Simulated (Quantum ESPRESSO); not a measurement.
# O K-edge XANES of Ti6O (P-31m), part 3 of 4

Aim: the near-edge shape at the O K edge of Ti6O (P-31m), and what the core hole does to it.

Quantum ESPRESSO 7.5; X-ray absorption near-edge structure, plane-wave PAW LDA, one-electron final states by a Lanczos continued fraction.

So far. Step 2 (The field without a hole): The mesh shows no gap, so the system is treated as a metal and the core electron is put at the Fermi level (neutral cell). Step 3 (Spectrum without a core hole, O atom 7): Main maxima below 24 eV (height): 2.4 eV (2.20), 3.6 eV (2.43), 10.8 eV (1.36), 15.2 eV (0.81), 18.7 eV (0.84) and 23.8 eV (0.84).

### 8. Spectrum with XCH, O atom 7

The Lanczos recursion gives the spectrum without computing empty bands; each polarisation needs a run of its own on the full k mesh. xe0 is set between filled and empty states, and states below it are cut, here at the Fermi level, which holds the excited electron. The file of filecore holds the core orbital, taken from the hole-free data set.

File xspectra.in:

```
&input_xspectra
   calculation='xanes_dipole', edge='K'
   prefix='x', outdir='tmp', xiabs=2, xe0=13.3685
   xonly_plot=.false., x_save_file='xanes.sav'
   xniter=3000, xcheck_conv=20, xerror=0.005
   xcoordcrys=.false., xepsilon(1)=1, xepsilon(2)=0, xepsilon(3)=0
/
&plot
   xnepoint=413, xemin=-10, xemax=45, terminator=.true., cut_occ_states=.true.
   xgamma=0.4
/
&pseudos
   filecore='../O.wfc'
/
&cut_occ
   cut_desmooth=0.1, cut_stepl=0.05, cut_stepu=0.05, cut_ierror=1e-5
/
7 7 3 0 0 0
```

xspectra_1.in, as its differences from xspectra.in of step 8:

```diff
@@ -5,3 +5,3 @@
    xniter=3000, xcheck_conv=20, xerror=0.005
-   xcoordcrys=.false., xepsilon(1)=1, xepsilon(2)=0, xepsilon(3)=0
+   xcoordcrys=.false., xepsilon(1)=0, xepsilon(2)=0, xepsilon(3)=1
 /
```

On the command line:

```
OMP_NUM_THREADS=1 mpirun --oversubscribe --bind-to none -np 4 xspectra.x -nk 4 -in xspectra.in > xspectra.out
```

Log:

```text
     [... banner and references ...]
Reading input_file

     calculation: xanes_dipole

     xepsilon  [cartesian coordinates]:   1.000000   0.000000   0.000000

     xonly_plot: FALSE
        => complete calculation: Lanczos + spectrum plot

     filecore (core-wavefunction file): ../O.wfc

     main plot parameters:
        cut_occ_states: TRUE
        gamma_mode:  constant
        -> using xgamma [eV]:  0.40
        xemin [eV]: -10.00
        xemax [eV]:  45.00
        xnepoint:  413
        xe0 [eV]:  13.368500 (energy zero read in input file)

     WARNING: variable ef_r is obsolete

                      Reading SCF save directory: x.save

     tmp/x.save/

     Exchange-correlation= PZ
                           (   1   1   0   0   0   0   0)

     G-vector sticks info

                           Getting the Fermi energy

     From SCF save directory:
        ehomo [eV]:   13.7282 (highest occupied level)
        elumo [eV]:   13.7370 (lowest occupied level)
        ef    [eV]:   13.7282

     -> ef (in eV) will be written in x_save_file

                           Energy zero of the spectrum

     -> ef will NOT be used as energy zero of the spectrum
       (because xe0 read in input file)

     G-vector sticks info

     bravais-lattice index     =            0
     lattice parameter (alat)  =       9.6943  a.u.
     unit-cell volume          =    1458.0429 (a.u.)^3
     number of atoms/cell      =           14
     number of atomic types    =            3
     number of electrons       =       157.00
     number of Kohn-Sham states=           97
     kinetic-energy cutoff     =      52.0000  Ry
     charge density cutoff     =     560.0000  Ry
     Exchange-correlation= PZ
                           (   1   1   0   0   0   0   0)

     celldm(1)=   9.694295  celldm(2)=   0.000000  celldm(3)=   0.000000
     celldm(4)=   0.000000  celldm(5)=   0.000000  celldm(6)=   0.000000

     crystal axes: (cart. coord. in units of alat)
               a(1) = (   0.500000  -0.866025   0.000000 )
               a(2) = (  -0.500000  -0.866025   0.000000 )
               a(3) = (   0.000000   0.000000  -1.847953 )

     reciprocal axes: (cart. coord. in units 2 pi/alat)
               b(1) = (  1.000000 -0.577350  0.000000 )
               b(2) = ( -1.000000 -0.577350 -0.000000 )
               b(3) = (  0.000000 -0.000000 -0.541139 )

     PseudoPot. #1 for Ti:     Pseudo is Projector augmented-wave + core cor, Zval = 12.0

     ../pp/O.lda-n-kjpaw-1sch.UPF
     Pseudo is Projector augmented-wave + core cor, Zval =  7.0
     Shape of augmentation charge: PSQ
     Using radial grid of 1095 points,  4 beta functions with:
                l(1) =   0
                l(2) =   0
                l(3) =   1
                l(4) =   1
     Q(r) pseudized with 0 coefficients

     ../pp/O.lda-n-kjpaw.UPF
     Pseudo is Projector augmented-wave + core cor, Zval =  6.0
     Shape of augmentation charge: PSQ
     Using radial grid of 1095 points,  4 beta functions with:
                l(1) =   0
                l(2) =   0
                l(3) =   1
                l(4) =   1
     Q(r) pseudized with 0 coefficients

     atomic species   valence    mass     pseudopotential
     Ti               12.00     1.00000     Ti( 1.00)
     O0                7.00     1.00000     O ( 1.00)
     O                 6.00     1.00000     O ( 1.00)

     12 Sym. Ops., with inversion, found

   Cartesian axes

     site n.     atom                  positions (alat units)
         1        Ti     tau(   1) = (  -0.3335000  -0.5776389  -1.1549708  )
         2        Ti     tau(   2) = (  -0.3335000  -0.5776389  -0.2309942  )
         3        Ti     tau(   3) = (   0.1670000  -0.8660254  -1.1549708  )
         4        Ti     tau(   4) = (   0.1670000  -0.8660254  -0.2309942  )
         5        Ti     tau(   5) = (   0.1665000  -0.2883865  -1.1549708  )
[...]
10        Ti     tau(  10) = (   0.3335000  -0.5776389  -0.6929825  )
        11        Ti     tau(  11) = (  -0.1670000  -0.8660254  -1.6169591  )
        12        Ti     tau(  12) = (  -0.1670000  -0.8660254  -0.6929825  )
        13        O0     tau(  13) = (   0.0000000   0.0000000   0.0000000  )
        14        O      tau(  14) = (   0.0000000   0.0000000  -0.9239766  )

     number of k points=   147  Marzari-Vanderbilt smearing, width (Ry)=  0.0150

     Number of k-points >= 100: set verbosity='high' to print them.

     Dense  grid:   326385 G-vectors     FFT dimensions: (  75,  75, 135)

     Smooth grid:    73859 G-vectors     FFT dimensions: (  45,  45,  90)

     The potential is recalculated from file :
     tmp/x.save/charge-density

     Starting wfcs are  128 atomic wfcs
     Checking if some PAW data can be deallocated...

               Reading core wavefunction file for the absorbing atom

     ../O.wfc successfully read

                              Attributing the PAW radii
                     for the absorbing atom [units: Bohr radius]

        PAW proj 1: r_paw(l= 0)= 1.95  (1.5*r_cut)
        PAW proj 2: r_paw(l= 0)= 1.95  (1.5*r_cut)
        PAW proj 3: r_paw(l= 1)= 2.03  (1.5*r_cut)
        PAW proj 4: r_paw(l= 1)= 2.03  (1.5*r_cut)

        NB: The calculation will not necessary use all these r_paw values.
            - For a edge in the electric-dipole approximation,
              only the r_paw(l=1) values are used.
            - For a K edge in the electric-quadrupole approximation,
              only the r_paw(l=2) values are used.

            - For a L2 or L3 edge in the electric-quadrupole approximation,

              all projectors (s, p and d) are used.

     init_gipaw_1: projectors nearly linearly dependent:
     ntyp =  1, l/n1/n2 =  2 2 1  0.99072326

                          Starting XANES calculation
                     in the electric dipole approximation

     Method of calculation based on the Lanczos recursion algorithm
        - STEP 1: Construction of a kpoint-dependent Lanczos basis,
          in which the Hamiltonian is tridiagonal (each 'iter'
          corresponds to the calculation of one more Lanczos vector)
        - STEP 2: Calculation of the cross-section as a continued fraction
          averaged over the k-points.

     ... Begin STEP 1 ...

        Radial transition matrix element(s) used in the calculation of the
        initial vector of the Lanczos basis (|tilde{phi}_abs> normalized)
        | For PAW proj. (l=1) #1: radial matrix element =   0.161351071
        | For PAW proj. (l=1) #2: radial matrix element =   0.207521030

NB: the    37 k-point are not all listed below because npool=  4
        |-------------------------------------------------------------
        ! k-point #     1:  ( 0.0000, -0.0000,  0.0000),  0.0136,   1
        |-------------------------------------------------------------
 okvan= T
        |   Norm of the initial Lanczos vector: 0.11119090E+00
        |   Estimated error at iter     20:   1.00541247
        |   Estimated error at iter     40:   0.52765994
        |   Estimated error at iter     60:   0.07655931
        |   Estimated error at iter     80:   0.11553597
        |   Estimated error at iter    100:   0.09566496
[...]
!   => CONVERGED at iter    300 with error=  0.00383752
        |-------------------------------------------------------------
        ! k-point #     2:  ( 0.0000, -0.0000, -0.1804),  0.0136,   1
        |-------------------------------------------------------------
 okvan= T
        |   Norm of the initial Lanczos vector: 0.11119955E+00
[...]
!   => CONVERGED at iter    260 with error=  0.00404558
        |-------------------------------------------------------------
     [... 34 further k-points ...]
        ! k-point #    37:  (-0.5714, -0.4949,  0.0000),  0.0136,   1
        |-------------------------------------------------------------
 okvan= T
        |   Norm of the initial Lanczos vector: 0.11121015E+00
[...]
|   Estimated error at iter    480:   0.00931787
        |   Estimated error at iter    500:   0.00619035
        |   Estimated error at iter    520:   0.00733739
        !   => CONVERGED at iter    540 with error=  0.00231481

     Results of STEP 1 successfully written in x_save_file
     x_save_file name:
     ->  xanes.sav
     x_save_file version:  2

     ... End STEP 1 ...

     ... Begin STEP 2 ...

     The spectrum is calculated using the following parameters:
        xe0 [eV]:   13.3685
        the occupied states are elimintate from the spectrum
        xemin [eV]: -10.00
        xemax [eV]:  45.00
        xnepoint:  413
        constant broadening parameter [eV]:    0.400
        Core level energy [eV]:  -543.1
         (from electron binding energy of neutral atoms in X-ray data booklet)

     Cross-section successfully written in xanes.dat

     ... End STEP 2 ...

                                END JOB XSpectra
```

Wall time 9.2 min (4 MPI ranks of Intel Xeon Platinum 8488C (Sapphire Rapids), shared host); peak memory 0.39 GiB; 37 min of CPU time.

The O K spectrum, O atom 7, excited-electron core hole (neutral cell) (energy from the energy zero of the input (xe0, at the border of filled and empty states); intensity scaled to a mean of 1 over the first 20 eV; the points at xe0, where the cut of filled states can leave a spike, are interpolated; polarised curves are means over the symmetry-equivalent atoms):

```
E (eV)  isotropic  ε ⊥ c  ε ∥ c
  -2.0       0.09   0.09   0.08
  -1.4       0.12   0.12   0.11
  -0.8       0.19   0.19   0.17
  -0.2       0.41   0.43   0.36
   0.4       0.85   0.90   0.73
   1.0       1.76   1.85   1.57
   1.6       2.55   2.69   2.27
   2.2       2.42   2.28   2.71
   2.8       1.99   1.79   2.39
   3.4       1.84   1.76   1.99
   4.0       1.32   1.37   1.22
   4.6       1.09   1.12   1.04
   5.2       0.87   0.88   0.84
   5.8       0.74   0.76   0.71
   6.4       0.64   0.69   0.54
   7.0       0.51   0.55   0.42
   7.6       0.42   0.46   0.36
   8.2       0.44   0.43   0.47
   8.8       0.70   0.69   0.72
   9.4       0.90   0.87   0.95
  10.0       1.14   1.02   1.39
  10.6       1.26   1.05   1.69
  11.2       0.98   0.81   1.32
  11.8       0.68   0.68   0.67
  12.4       0.74   0.84   0.54
  13.0       0.77   0.90   0.52
  13.6       0.73   0.84   0.51
  14.2       0.75   0.87   0.51
  14.8       0.92   1.14   0.50
  15.4       0.82   0.98   0.52
  16.0       0.82   0.85   0.75
  16.6       0.81   0.75   0.93
  17.2       0.79   0.73   0.91
  17.8       0.79   0.77   0.82
  18.4       0.85   0.88   0.81
  19.0       0.68   0.69   0.67
  19.6       0.56   0.52   0.65
  20.2       0.65   0.47   0.99
  20.8       0.69   0.51   1.03
  21.4       0.72   0.51   1.15
  22.0       0.80   0.63   1.16
  22.6       0.87   0.85   0.91
  23.2       0.92   0.96   0.84
  23.8       0.87   0.95   0.71
  24.4       0.84   0.95   0.63
  25.0       0.85   0.92   0.69
  25.6       0.82   0.89   0.68
  26.2       0.75   0.82   0.61
  26.8       0.66   0.75   0.49
  27.4       0.60   0.66   0.46
  28.0       0.60   0.68   0.45
  28.6       0.67   0.75   0.52
  29.2       0.65   0.67   0.60
  29.8       0.67   0.65   0.71
  30.4       0.66   0.66   0.65
  31.0       0.68   0.71   0.63
  31.6       0.68   0.69   0.66
```

Main maxima below 24 eV (height): 1.9 eV (2.62), 10.4 eV (1.29), 12.7 eV (0.79), 14.8 eV (0.93), 18.3 eV (0.87) and 23.4 eV (0.94). 

The total-energy difference is 535.92 eV. One term is added: -8.83 eV, since the hole is spin-paired here and a spin-polarised one costs that much less in the free atom (computed apart). The photon energy is then 527.09 eV. The functional leaves an error in such absolute values: in the free atom LDA prices this hole 4.1 eV below PBE (computed apart), and PBE is itself good to a few eV.

### 9. Another broadening

The final state's lifetime shortens with energy, so measured features broaden above the edge; the saved Lanczos coefficients are redrawn with a width that grows.

File xspectra_plot.in:

```
&input_xspectra
   calculation='xanes_dipole', edge='K'
   prefix='x', outdir='tmp', xiabs=2, xe0=13.3685
   xonly_plot=.true., x_save_file='xanes.sav'
   xniter=3000, xcheck_conv=20, xerror=0.005
   xcoordcrys=.false., xepsilon(1)=1, xepsilon(2)=0, xepsilon(3)=0
/
&plot
   xnepoint=413, xemin=-10, xemax=45, terminator=.true., cut_occ_states=.true.
   gamma_mode='variable', gamma_energy(1)=4, gamma_energy(2)=25, gamma_value(1)=0.3, gamma_value(2)=2.5
/
&pseudos
   filecore='../O.wfc'
/
&cut_occ
   cut_desmooth=0.1, cut_stepl=0.05, cut_stepu=0.05, cut_ierror=1e-5
/
7 7 3 0 0 0
```

On the command line:

```
OMP_NUM_THREADS=1 xspectra.x -in xspectra_plot.in > xspectra_plot.out
```

Log:

```text
     [... banner and references ...]
Reading input_file
     -------------------------------------------------------------------------

     calculation: xanes_dipole

     xonly_plot: TRUE
        => only the spectrum plot

     main plot parameters:
        cut_occ_states: TRUE
        gamma_mode:  variable
        -> first, constant up to point ( 4.00, 0.30) [eV]
        -> then, linear up to point (25.00, 2.50) [eV]
        -> finally, constant up to xemax
        xemin [eV]: -10.00
        xemax [eV]:  45.00
        xnepoint:  413
[...]
xemin [eV]: -10.00
        xemax [eV]:  45.00
        xnepoint:  413
        energy-dependent broadening parameter:
         -> first, constant up to point ( 4.00, 0.30) [eV]
         -> then, linear up to point (25.00, 2.50) [eV]
         -> finally, constant up to xemax
        Core level energy [eV]:  -543.1
         (from electron binding energy of neutral atoms in X-ray data booklet)

     Cross-section successfully written in xanes.dat

     -------------------------------------------------------------------------
                                END JOB XSpectra
     -------------------------------------------------------------------------
[key lines of the parts left out:]
Fermi level [eV]:  13.7282
```

It took 4.8 s on 1 MPI rank; peak memory 0.05 GiB.

With a Lorentzian half width 0.3 eV up to 4 eV, rising linearly to 2.5 eV at 25 eV, the maxima are 1.9 eV (2.80), 3.1 eV (2.13) and 10.4 eV (1.01).

### 10. Cell without a hole, the energy reference

The cell and mesh change for the next run, so it gets a reference energy of its own.

File scf.in:

```
&control
   calculation='scf', prefix='x', pseudo_dir='../pp', outdir='tmp', tprnfor=.true.
/
&system
   ibrav=0, nat=7, ntyp=2, nbnd=48
   ecutwfc=52, ecutrho=560
   occupations='smearing', smearing='mv', degauss=0.015
/
&electrons
   conv_thr=7.0e-08, electron_maxstep=120
   mixing_beta=0.5
/
ATOMIC_SPECIES
Ti 1.0 Ti.lda-spn-kjpaw.UPF
O 1.0 O.lda-n-kjpaw.UPF
CELL_PARAMETERS angstrom
  0.00000000 0.00000000 -4.74000000
  2.56500000 -4.44271032 0.00000000
  -2.56500000 -4.44271032 0.00000000
ATOMIC_POSITIONS crystal
Ti   0.25000000 0.00000000 0.66700000
Ti   0.25000000 0.66700000 0.33300000
Ti   0.25000000 0.33300000 0.00000000
Ti   0.75000000 0.00000000 0.33300000
Ti   0.75000000 0.66700000 0.00000000
Ti   0.75000000 0.33300000 0.66700000
O    0.00000000 0.00000000 0.00000000
K_POINTS automatic
5 6 6 0 0 0
```

On the command line:

```
OMP_NUM_THREADS=1 mpirun --oversubscribe --bind-to none -np 4 pw.x -nk 4 -in scf.in > scf.out
```

Log:

```text
     [... banner and references ...]
[banner, memory and clock lines left out]
using ibrav=0 with symmetry is DISCOURAGED, use correct ibrav instead

     G-vector sticks info

     bravais-lattice index     =            0
     lattice parameter (alat)  =       8.9573  a.u.
     unit-cell volume          =     729.0214 (a.u.)^3
     number of atoms/cell      =            7
     number of atomic types    =            2
[...]
atom    3 type  1   force =    -0.00488511    0.00846127   -0.01297792
     atom    4 type  1   force =     0.00488511    0.00846127    0.01297792
     atom    5 type  1   force =     0.00488511   -0.00846127    0.01297792
     atom    6 type  1   force =    -0.00977023    0.00000000    0.01297792
     atom    7 type  2   force =    -0.00000000   -0.00000000    0.00000000

     Total force =     0.039791     Total SCF correction =     0.000302

     XML data file, charge density, pseudopotentials, collected wavefunctions
[key lines of the parts left out:]
!    total energy              =   -1120.94174295 Ry
the Fermi energy is    13.2424 ev
convergence has been achieved in   9 iterations
```

Elapsed: 30 s, on 4 MPI ranks; peak memory 0.28 GiB; 2 min of CPU time.

Reference energy: -141143.274 eV with the cores included.

(Continued in part 4 of 4.)

[Banner, clock and machine lines of the logs are left out without a mark of their own.]

[Logs are printed without paths, hosts, clocks, repeated set-up lines and the standing remarks that a program may print on its own settings, such as how far it seeks lower states.]

[Hosts, paths, dates, database ids (printed as entryN), source tags and the programs' standing remarks are cut or masked in the printed files.]

[Lists of maxima count a maximum above −3 eV only where it reaches 4 % of the highest in the window and stands out from its surroundings by 2 % of it (1.5 % where it reaches 55 %); shoulders and weaker maxima are passed over, and of the rest the first, up to two pre-edge ones and the few strongest are named.]
